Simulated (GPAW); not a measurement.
# Polarising honeycomb SnS monolayer with a field along the normal

The dipole of the cell at several fields, atoms fixed. What does the strongest field give, and what length does the slope stand for?

How it was computed: GPAW 26.7.0, plane waves (400 eV), PAW setups, PBE, 9×9 mesh, a dipole layer in the vacuum; geometry relaxed without an applied field with GPAW. The cell's area is 12.18 Å², and e/ε0 = 180.95 V Å.

The runs, one held back:

```tsv
field (V/Å)	dipole (e Å)
−0.2	0.0225
−0.1	0.0494
−0.05	0.0628
0.05	0.0895
0.1	0.1028
0.2	0.1294
0.3	?
```

To predict: What is the dipole at 0.3 V/Å?

Worked answer. A line through the 6 points has the slope α = 0.267 e Å per V/Å and the intercept p₀ = 0.0761 e Å (r.m.s. residual 8.6e−05). At 0.3 V/Å it gives p = 0.0761 + 0.267 × 0.3 = 0.1562 e Å; the run gives 0.1560 e Å, so the response stays linear to 0.3 % of the induced part. Dividing by ε0 and the area: α/(ε0 A) = 0.267 × 180.95 / 12.18 = 3.97 Å, against 1.46 Å between the outer nuclei. For a gapped layer this length is t(1 − 1/ε), so it fixes ε only once a thickness t is chosen.

**Limits.** This is the electronic response alone; ions that move would add to it in polar layers. No run was spin-polarised, so magnetic states weren't tested. Spin-orbit coupling is left out, which matters for the heavier atoms here. Layers with unlike faces were relaxed with their cell in a fully periodic cell without the dipole layer, so their atoms felt a small spurious field.

Wall times in the study that this comes from, which may hold more runs than are used here (GPAW, PBE, SnS, 2 atoms, k-mesh 9×9), all on 1 thread of Intel Xeon Platinum 8488C (Sapphire Rapids), shared host:

| run | cutoff | runs | wall time |
| --- | --- | --- | --- |
| relaxation | 600 eV | 1 | 25 s |
| whole script | 400 eV | 8 | 13 to 39 s each |

[Logs are printed without paths, hosts, clocks, repeated set-up lines and the standing remarks that a program may print on its own settings, such as how far it seeks lower states.]
